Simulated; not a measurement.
**(KCl)2(SnTe)2 [001] superlattice, started as rocksalt type: from the cell to its phonons**

How does (KCl)2(SnTe)2 [001] superlattice, started as rocksalt type vibrate, and is this structure a minimum?

Main program and level: unnamed code; DFT PBEsol, scalar-relativistic, plane waves, PAW.

The structure was built from a prototype and need not be the compound's stable phase.

**1. Set-up**

The structure is tetragonal, space group P4/nmm (No. 129). Conventional cell: a = 4.455 Å, b = 4.455 Å, c = 12.600 Å, α = 90.00°, β = 90.00°, γ = 90.00°. Nearest to Cl lie 5 K at 3.15 Å and 1 Sn at 3.15 Å. K has 5 Cl at 3.15 Å and 1 Te at 3.15 Å nearest. Nearest to Sn lie 5 Te at 3.15 Å and 1 Cl at 3.15 Å. Te has 5 Sn at 3.15 Å and 1 K at 3.15 Å nearest. Farther neighbours and most contacts between anions are not listed.

Structure file:

```cif
data_structure
_symmetry_space_group_name_H-M 'P4/nmm:1'
_symmetry_Int_Tables_number 129
_cell_length_a 4.4548
_cell_length_b 4.4548
_cell_length_c 12.6000
_cell_angle_alpha 90.000
_cell_angle_beta 90.000
_cell_angle_gamma 90.000
_cell_volume 250.05
loop_
_atom_site_label
_atom_site_type_symbol
_atom_site_symmetry_multiplicity
_atom_site_Wyckoff_symbol
_atom_site_fract_x
_atom_site_fract_y
_atom_site_fract_z
_atom_site_occupancy
Cl1 Cl 2 c 0.00000 0.50000 0.87500 1
K1 K 2 c 0.50000 0.00000 0.87500 1
Sn1 Sn 2 c 0.50000 0.00000 0.37500 1
Te1 Te 2 c 0.00000 0.50000 0.37500 1
```

**2. Rough relaxation**

A rough relaxation comes first, because large forces or stress need no tight tolerances yet.

Input file input.yaml:

```yaml
crystal:
  lattice:
    - [3.15, 3.15, 0.0]
    - [-3.15, 3.15, 0.0]
    - [0.0, 0.0, 12.6]
  atoms:
    - { symbol: Cl, position: [0.5, 0.5, 0.0] }
    - { symbol: Cl, position: [1.0, 0.0, 0.25] }
    - { symbol: K, position: [0.0, 0.0, 0.0] }
    - { symbol: K, position: [0.5, 0.5, 0.25] }
    - { symbol: Sn, position: [0.0, 0.0, 0.5] }
    - { symbol: Sn, position: [0.5, 0.5, 0.75] }
    - { symbol: Te, position: [0.5, 0.5, 0.5] }
    - { symbol: Te, position: [1.0, 0.0, 0.75] }
kpoints:
  mp_grid: { grid: [4, 4, 2] }
hamiltonian:
  xc: pbesol
scf:
  occupations: { method: gaussian, width: 0.1 }
output:
  forces: true
  stress: true
  eigenvalues: true
relax:
  adjacent_minimum: "off"
  f_tol: 0.05
  max_steps: 80
  cell: { stress_tol: 0.5 }
```

On the command line:

```console
> dft run input.yaml --threads 8 --pin off --max-ram 14336MiB --backend cpu --events-out ev --progress --plain --runs-dir out
```

Numbers of over 12 decimals in the logs are rounded to 6 here.

The program printed:

```text
The last accepted step is kept in <dir> (removed where the run ends without a failure and the disk answers)
Engine: dft, aarch64-unknown-linux-gnu
Pseudopotentials: kind: paw
Pseudopotential: Cl, paw, valence charge 7, recommended cutoff 420 eV (normal), Cl.paw
Pseudopotential: K, paw, valence charge 9, recommended cutoff 420 eV (normal), K.paw
[...]
- [-3.145770, 3.145770, 0.0]
    - [0.0, 0.0, 12.902591]
  atoms:
    - { symbol: Cl, position: [0.5, 0.5, -0.000231449] }
    - { symbol: Cl, position: [1.0, 0.0, 0.250231] }
    - { symbol: K, position: [0, 0, 0.00944956] }
    - { symbol: K, position: [0.5, 0.5, 0.240550] }
    - { symbol: Sn, position: [0, 0, 0.513620] }
    - { symbol: Sn, position: [0.5, 0.5, 0.736380] }
    - { symbol: Te, position: [0.5, 0.5, 0.508688] }
    - { symbol: Te, position: [1.0, 0.0, 0.741312] }
[key lines of the parts left out:]
SCF converged after 4 iterations
Free energy (F): -30864.732790 eV
Fermi energy:    6.545342 eV
P = ⅓ Tr σ = 0.0329 GPa (0.329 kbar)
```

Run time: 12 s. Hardware: 8 threads of Arm Neoverse V1, shared host; peak memory 1 GiB; 82 s of CPU time.

Step by step:

```csv
step,energy less that of the first step (eV),largest force component (eV/Å),pressure (GPa),volume (Å³)
1,0.0000,0.8165,-0.05,250.05
2,-0.1157,0.6889,1.07,249.62
3,-0.2105,0.1819,-0.15,254.23
4,-0.2202,0.0718,-0.02,254.57
5,-0.2227,0.0124,0.03,255.36
6*,-0.2232,0.0123,0.03,255.36
```

Relaxation steps marked * repeat the geometry before them on a plane-wave basis chosen anew for their cell, so energy and pressure can jump there.

Forces are held to the 16 operations that the run works with; a distortion that breaks them can't arise in this run.

```csv
"conventional cell, symmetrised",before,after,change
a (Å),4.455,4.449,-0.1 %
b (Å),4.455,4.449,-0.1 %
c (Å),12.600,12.903,+2.4 %
volume (Å³/atom),31.26,31.92,+2.1 %
```

The atoms that moved most (Å, as changes of fractional coordinates times the final cell):

```csv
atom,dx,dy,dz,length
Sn5,0.000,0.000,0.176,0.176
Sn6,0.000,0.000,-0.176,0.176
K4,0.000,0.000,-0.122,0.122
K3,0.000,0.000,0.122,0.122
Te8,0.000,0.000,-0.112,0.112
Te7,0.000,0.000,0.112,0.112
```

A gap read on the k-mesh alone can miss the band edges.

This step gave:

* pressure: 0.03293 GPa
* gap on the k-mesh: 1.344 eV
* volume per atom: 31.92 Å³
* direct gap on mesh: 1.344 eV

In this step the volume went from 31.26 to 31.92 Å³/atom.

**3. Relaxation**

The cell and atoms are relaxed, since residual forces and stress would shift the frequencies.

Input file input.yaml:

```yaml
crystal:
  lattice:
    - [3.1457697611, 3.1457697611, 0.0]
    - [-3.1457697611, 3.1457697611, 0.0]
    - [0.0, 0.0, 12.902590551]
  atoms:
    - { symbol: Cl, position: [0.5, 0.5, -0.0002314491] }
    - { symbol: Cl, position: [1.0, 0.0, 0.2502314491] }
    - { symbol: K, position: [0.0, 0.0, 0.0094495628] }
    - { symbol: K, position: [0.5, 0.5, 0.2405504372] }
    - { symbol: Sn, position: [0.0, 0.0, 0.5136199373] }
    - { symbol: Sn, position: [0.5, 0.5, 0.7363800627] }
    - { symbol: Te, position: [0.5, 0.5, 0.5086882281] }
    - { symbol: Te, position: [1.0, 0.0, 0.7413117719] }
kpoints:
  mp_grid: { grid: [6, 6, 2] }
hamiltonian:
  xc: pbesol
scf:
  occupations: { method: gaussian, width: 0.02 }
output:
  forces: true
  stress: true
  eigenvalues: true
relax:
  adjacent_minimum: "off"
  f_tol: 0.005
  max_steps: 80
  cell: { stress_tol: 0.05 }
```

The program printed:

```text
[...]
Crystal: 8 atoms, lattice volume = 255.365 Å³
Basis set: ecut = 420 eV, 5003 PW (Γ), exchange–correlation on 60×60×180 points (8 copies of the dense FFT grid, shifted against one another)
Bands: 56, of which v1, the nominal top of the filled ones, is band 46 counted from 1 (45 counted from 0)
Symmetry: 16 space group operations
[...]
k-points: 20 of 72
[...]
- [-3.146388, 3.146388, 0.0]
    - [0.0, 0.0, 12.932130]
  atoms:
    - { symbol: Cl, position: [0.5, 0.5, -1.2091386220997842e-6] }
    - { symbol: Cl, position: [1.0, 0.0, 0.250001] }
    - { symbol: K, position: [0, 0, 0.00973633] }
    - { symbol: K, position: [0.5, 0.5, 0.240264] }
    - { symbol: Sn, position: [0, 0, 0.512643] }
    - { symbol: Sn, position: [0.5, 0.5, 0.737357] }
    - { symbol: Te, position: [0.5, 0.5, 0.508031] }
    - { symbol: Te, position: [1.0, 0.0, 0.741969] }
[key lines of the parts left out:]
SCF converged after 5 iterations
Free energy (F): -30864.707271 eV
Fermi energy:    6.551487 eV
P = ⅓ Tr σ = -0.0071 GPa (-0.071 kbar)
```

Elapsed: 12 s, on 8 threads; peak memory 1.1 GiB.

Relaxation path:

```csv
step,energy less that of the first step (eV),largest force component (eV/Å),pressure (GPa),volume (Å³)
1,0.0000,0.0905,0.17,255.36
2,-0.0011,0.0677,-0.13,256.56
3,-0.0025,0.0026,-0.01,256.05
4*,-0.0026,0.0026,-0.01,256.05
```

Relaxation steps marked * repeat the geometry before them on a plane-wave basis chosen anew for their cell, so energy and pressure can jump there.

Forces are held to the 16 operations that the run works with; a distortion that breaks them can't arise in this run.

```csv
"conventional cell, symmetrised",before,after,change
a (Å),4.449,4.450,+0.0 %
b (Å),4.449,4.450,+0.0 %
c (Å),12.903,12.932,+0.2 %
volume (Å³/atom),31.92,32.01,+0.3 %
```

The atoms that moved most (Å, as changes of fractional coordinates times the final cell):

```csv
atom,dx,dy,dz,length
Sn5,0.000,0.000,-0.013,0.013
Sn6,0.000,0.000,0.013,0.013
Te8,0.000,0.000,0.009,0.009
Te7,0.000,0.000,-0.009,0.009
```

Final coordinates:

```cif
data_structure
_symmetry_space_group_name_H-M 'P 1'
_symmetry_Int_Tables_number 1
_cell_length_a 4.4497
_cell_length_b 4.4497
_cell_length_c 12.9321
_cell_angle_alpha 90.000
_cell_angle_beta 90.000
_cell_angle_gamma 90.000
_cell_volume 256.05
loop_
_atom_site_label
_atom_site_type_symbol
_atom_site_fract_x
_atom_site_fract_y
_atom_site_fract_z
_atom_site_occupancy
Cl1 Cl 0.50000 0.50000 0.00000 1
Cl2 Cl 0.00000 0.00000 0.25000 1
K3 K 0.00000 0.00000 0.00974 1
K4 K 0.50000 0.50000 0.24026 1
Sn5 Sn 0.00000 0.00000 0.51264 1
Sn6 Sn 0.50000 0.50000 0.73736 1
Te7 Te 0.50000 0.50000 0.50803 1
Te8 Te 0.00000 0.00000 0.74197 1
```

Numbers from this step:

```yaml
pressure: -0.007106 GPa
gap_on_the_k_mesh: 1.209 eV
volume_per_atom: 32.01 Å³
direct_gap_on_mesh: 1.312 eV
```

In this step the volume went from 31.92 to 32.01 Å³/atom.

**4. Tight relaxation**

Phonons need a cell at rest on their own settings, so the relaxation is repeated with tight tolerances on forces and stress on the k mesh and occupations of the first response run.

Input file input.yaml:

```yaml
crystal:
  lattice:
    - [3.1463881659, 3.1463881659, 0.0]
    - [-3.1463881659, 3.1463881659, 0.0]
    - [0.0, 0.0, 12.9321301785]
  atoms:
    - { symbol: Cl, position: [0.5, 0.5, -1.2091e-06] }
    - { symbol: Cl, position: [1.0, 0.0, 0.2500012091] }
    - { symbol: K, position: [0.0, 0.0, 0.0097363322] }
    - { symbol: K, position: [0.5, 0.5, 0.2402636678] }
    - { symbol: Sn, position: [0.0, 0.0, 0.5126426319] }
    - { symbol: Sn, position: [0.5, 0.5, 0.7373573681] }
    - { symbol: Te, position: [0.5, 0.5, 0.5080309474] }
    - { symbol: Te, position: [1.0, 0.0, 0.7419690526] }
kpoints:
  mp_grid: { grid: [8, 8, 2] }
hamiltonian:
  xc: pbesol
scf:
  occupations: { method: fixed }
output:
  forces: true
  stress: true
  eigenvalues: true
  write_density: true
  write_potential: true
  elf: true
  volumetric_format: npy
relax:
  adjacent_minimum: "off"
  f_tol: 0.001
  max_steps: 60
  cell: { stress_tol: 0.01 }
```

The program printed:

```text
[...]
Crystal: 8 atoms, lattice volume = 256.050 Å³
Basis set: ecut = 420 eV, 5011 PW (Γ), exchange–correlation on 60×60×180 points (8 copies of the dense FFT grid, shifted against one another)
Bands: 56, of which v1, the nominal top of the filled ones, is band 46 counted from 1 (45 counted from 0)
Symmetry: 16 space group operations
[...]
k-points: 30 of 128
[...]
- [-3.147421, 3.147421, 0.0]
    - [0.0, 0.0, 12.929817]
  atoms:
    - { symbol: Cl, position: [0.5, 0.5, 3.521136881483273e-5] }
    - { symbol: Cl, position: [1.0, 0.0, 0.249965] }
    - { symbol: K, position: [0, 0, 0.00953594] }
    - { symbol: K, position: [0.5, 0.5, 0.240464] }
    - { symbol: Sn, position: [0, 0, 0.512523] }
    - { symbol: Sn, position: [0.5, 0.5, 0.737477] }
    - { symbol: Te, position: [0.5, 0.5, 0.508455] }
    - { symbol: Te, position: [1.0, 0.0, 0.741545] }
[key lines of the parts left out:]
SCF converged after 6 iterations
Free energy (F): -30864.701635 eV
Fermi energy:    6.187083 eV
P = ⅓ Tr σ = 0.0009 GPa (0.009 kbar)
```

Run time: 18 s. Hardware: 8 threads; peak memory 1.2 GiB; 2.2 min of CPU time.

The steps of the relaxation:

```csv
step,energy less that of the first step (eV),largest force component (eV/Å),pressure (GPa),volume (Å³)
1,0.0000,0.0211,0.00,256.05
2,-0.0001,0.0124,0.02,256.09
3,-0.0001,0.0007,0.00,256.17
4*,-0.0001,0.0007,0.00,256.17
```

Relaxation steps marked * repeat the geometry before them on a plane-wave basis chosen anew for their cell, so energy and pressure can jump there.

Forces are held to the 16 operations that the run works with; a distortion that breaks them can't arise in this run.

```csv
"conventional cell, symmetrised",before,after,change
a (Å),4.450,4.451,+0.0 %
b (Å),4.450,4.451,+0.0 %
c (Å),12.932,12.930,-0.0 %
volume (Å³/atom),32.01,32.02,+0.0 %
```

The relaxed structure:

```cif
data_structure
_symmetry_space_group_name_H-M 'P 1'
_symmetry_Int_Tables_number 1
_cell_length_a 4.4511
_cell_length_b 4.4511
_cell_length_c 12.9298
_cell_angle_alpha 90.000
_cell_angle_beta 90.000
_cell_angle_gamma 90.000
_cell_volume 256.17
loop_
_atom_site_label
_atom_site_type_symbol
_atom_site_fract_x
_atom_site_fract_y
_atom_site_fract_z
_atom_site_occupancy
Cl1 Cl 0.50000 0.50000 0.00004 1
Cl2 Cl 0.00000 0.00000 0.24996 1
K3 K 0.00000 0.00000 0.00954 1
K4 K 0.50000 0.50000 0.24046 1
Sn5 Sn 0.00000 0.00000 0.51252 1
Sn6 Sn 0.50000 0.50000 0.73748 1
Te7 Te 0.50000 0.50000 0.50846 1
Te8 Te 0.00000 0.00000 0.74154 1
```

Numbers from this step:

```yaml
pressure: 8.59e-4 GPa
gap_on_the_k_mesh: 0.8453 eV
volume_per_atom: 32.02 Å³
direct_gap_on_mesh: 0.8453 eV
```

Electrostatic potential energy in the ac plane at fractional y = 0.000, with atoms of Cl and K and Sn and Te within 0.2 Å of it. With pseudopotentials it is smooth inside the atoms' cores, unlike the true potential.

Ten even steps from '0' (-36 eV) to '9' (12 eV), each cell a mean:
```
02588999998741
77889999999887
89999999999998
88899999999988
65689999998755
99568999998579
99568999997579
65689999998755
78899999999887
66789999999876
76578999998657
99568999987579
86578999998657
66789999999876
99999999999999
99999999999999
35799999999864
00389999999710
01589999999730
67899999999986
99999999999999
78889999999887
13688999998742
00378999998510
```
Columns run along a (4.5 Å; values clipped at the 3rd and 97th percentile), rows up along c (12.9 Å). Atoms in or near the plane, at fractional coordinates: Cl at (0.00, 0.25), K at (0.00, 0.01), Sn at (0.00, 0.51), Te at (0.00, 0.74).

ELF in the ac plane at fractional y = 0.000, with atoms of Cl and K and Sn and Te within 0.2 Å of it. It is the smooth field of the valence electrons, not physical close to the nuclei.

Ten even steps from '0' (0.00) to '9' (0.87), each cell a mean:
```
99951000002799
65310000000145
11100000000111
88763100024778
56776200147765
01466410257530
01466410256530
45665200136655
66642100013566
33321000001333
12332100013331
00233100123310
12443100123432
44432000012444
21100000000111
65431000002356
99985200036899
48997300158996
78997300158998
99875100036899
33221000001233
43200000000124
99840000002799
79972000003998
```
Columns run along a (4.5 Å), rows up along c (12.9 Å). Atoms in or near the plane, at fractional coordinates: Cl at (0.00, 0.25), K at (0.00, 0.01), Sn at (0.00, 0.51), Te at (0.00, 0.74).

Valence density in the ac plane at fractional y = 0.000, with atoms of Cl and K and Sn and Te within 0.2 Å of it. It is the smooth field of the valence electrons, not physical close to the nuclei.

Values in e/Å³, 24 rows by 14 columns, each cell a mean:
```
 3  2  1  0  0  0  0  0  0  0  0  0  1  3
 1  0  0  0  0  0  0  0  0  0  0  0  0  0
 0  0  0  0  0  0  0  0  0  0  0  0  0  0
 0  0  0  0  0  0  0  0  0  0  0  0  0  0
 2  1  1  0  0  0  0  0  0  0  0  0  1  1
12  7  2  1  0  0  0  0  0  0  0  1  3  9
12  7  2  1  0  0  0  0  0  0  0  1  4 10
 2  1  1  0  0  0  0  0  0  0  0  0  1  1
 0  0  0  0  0  0  0  0  0  0  0  0  0  0
 0  0  0  0  0  0  0  0  0  0  0  0  0  0
 5  3  1  0  0  0  0  0  0  0  0  0  2  4
14  8  2  0  0  0  0  0  0  0  0  1  4 10
 5  3  1  0  0  0  0  0  0  0  0  0  2  4
 0  0  0  0  0  0  0  0  0  0  0  0  0  0
 0  0  0  0  0  0  0  0  0  0  0  0  0  0
 0  0  0  0  0  0  0  0  0  0  0  0  0  0
 1  1  1  0  0  0  0  0  0  0  0  0  1  1
 1  2  1  0  0  0  0  0  0  0  0  1  2  1
 1  2  1  0  0  0  0  0  0  0  0  1  1  1
 1  1  0  0  0  0  0  0  0  0  0  0  0  1
 0  0  0  0  0  0  0  0  0  0  0  0  0  0
 0  0  0  0  0  0  0  0  0  0  0  0  0  0
 2  2  1  0  0  0  0  0  0  0  0  0  1  2
 4  4  2  0  0  0  0  0  0  0  0  1  2  4
```
Columns run along a (4.5 Å), rows up along c (12.9 Å). Atoms in or near the plane, at fractional coordinates: Cl at (0.00, 0.25), K at (0.00, 0.01), Sn at (0.00, 0.51), Te at (0.00, 0.74).

The largest force component left is 0.65 meV/Å and the pressure is 0.001 GPa, within the tolerances set. The cell now holds 32.02 Å³/atom.

(Continued in part 2 of 2.)

[Logs are printed without paths, hosts, clocks, repeated set-up lines and the standing remarks that a program may print on its own settings, such as how far it seeks lower states.]

[Hosts, paths, dates, database ids (printed as entryN), source tags and the programs' standing remarks are cut or masked in the printed files.]
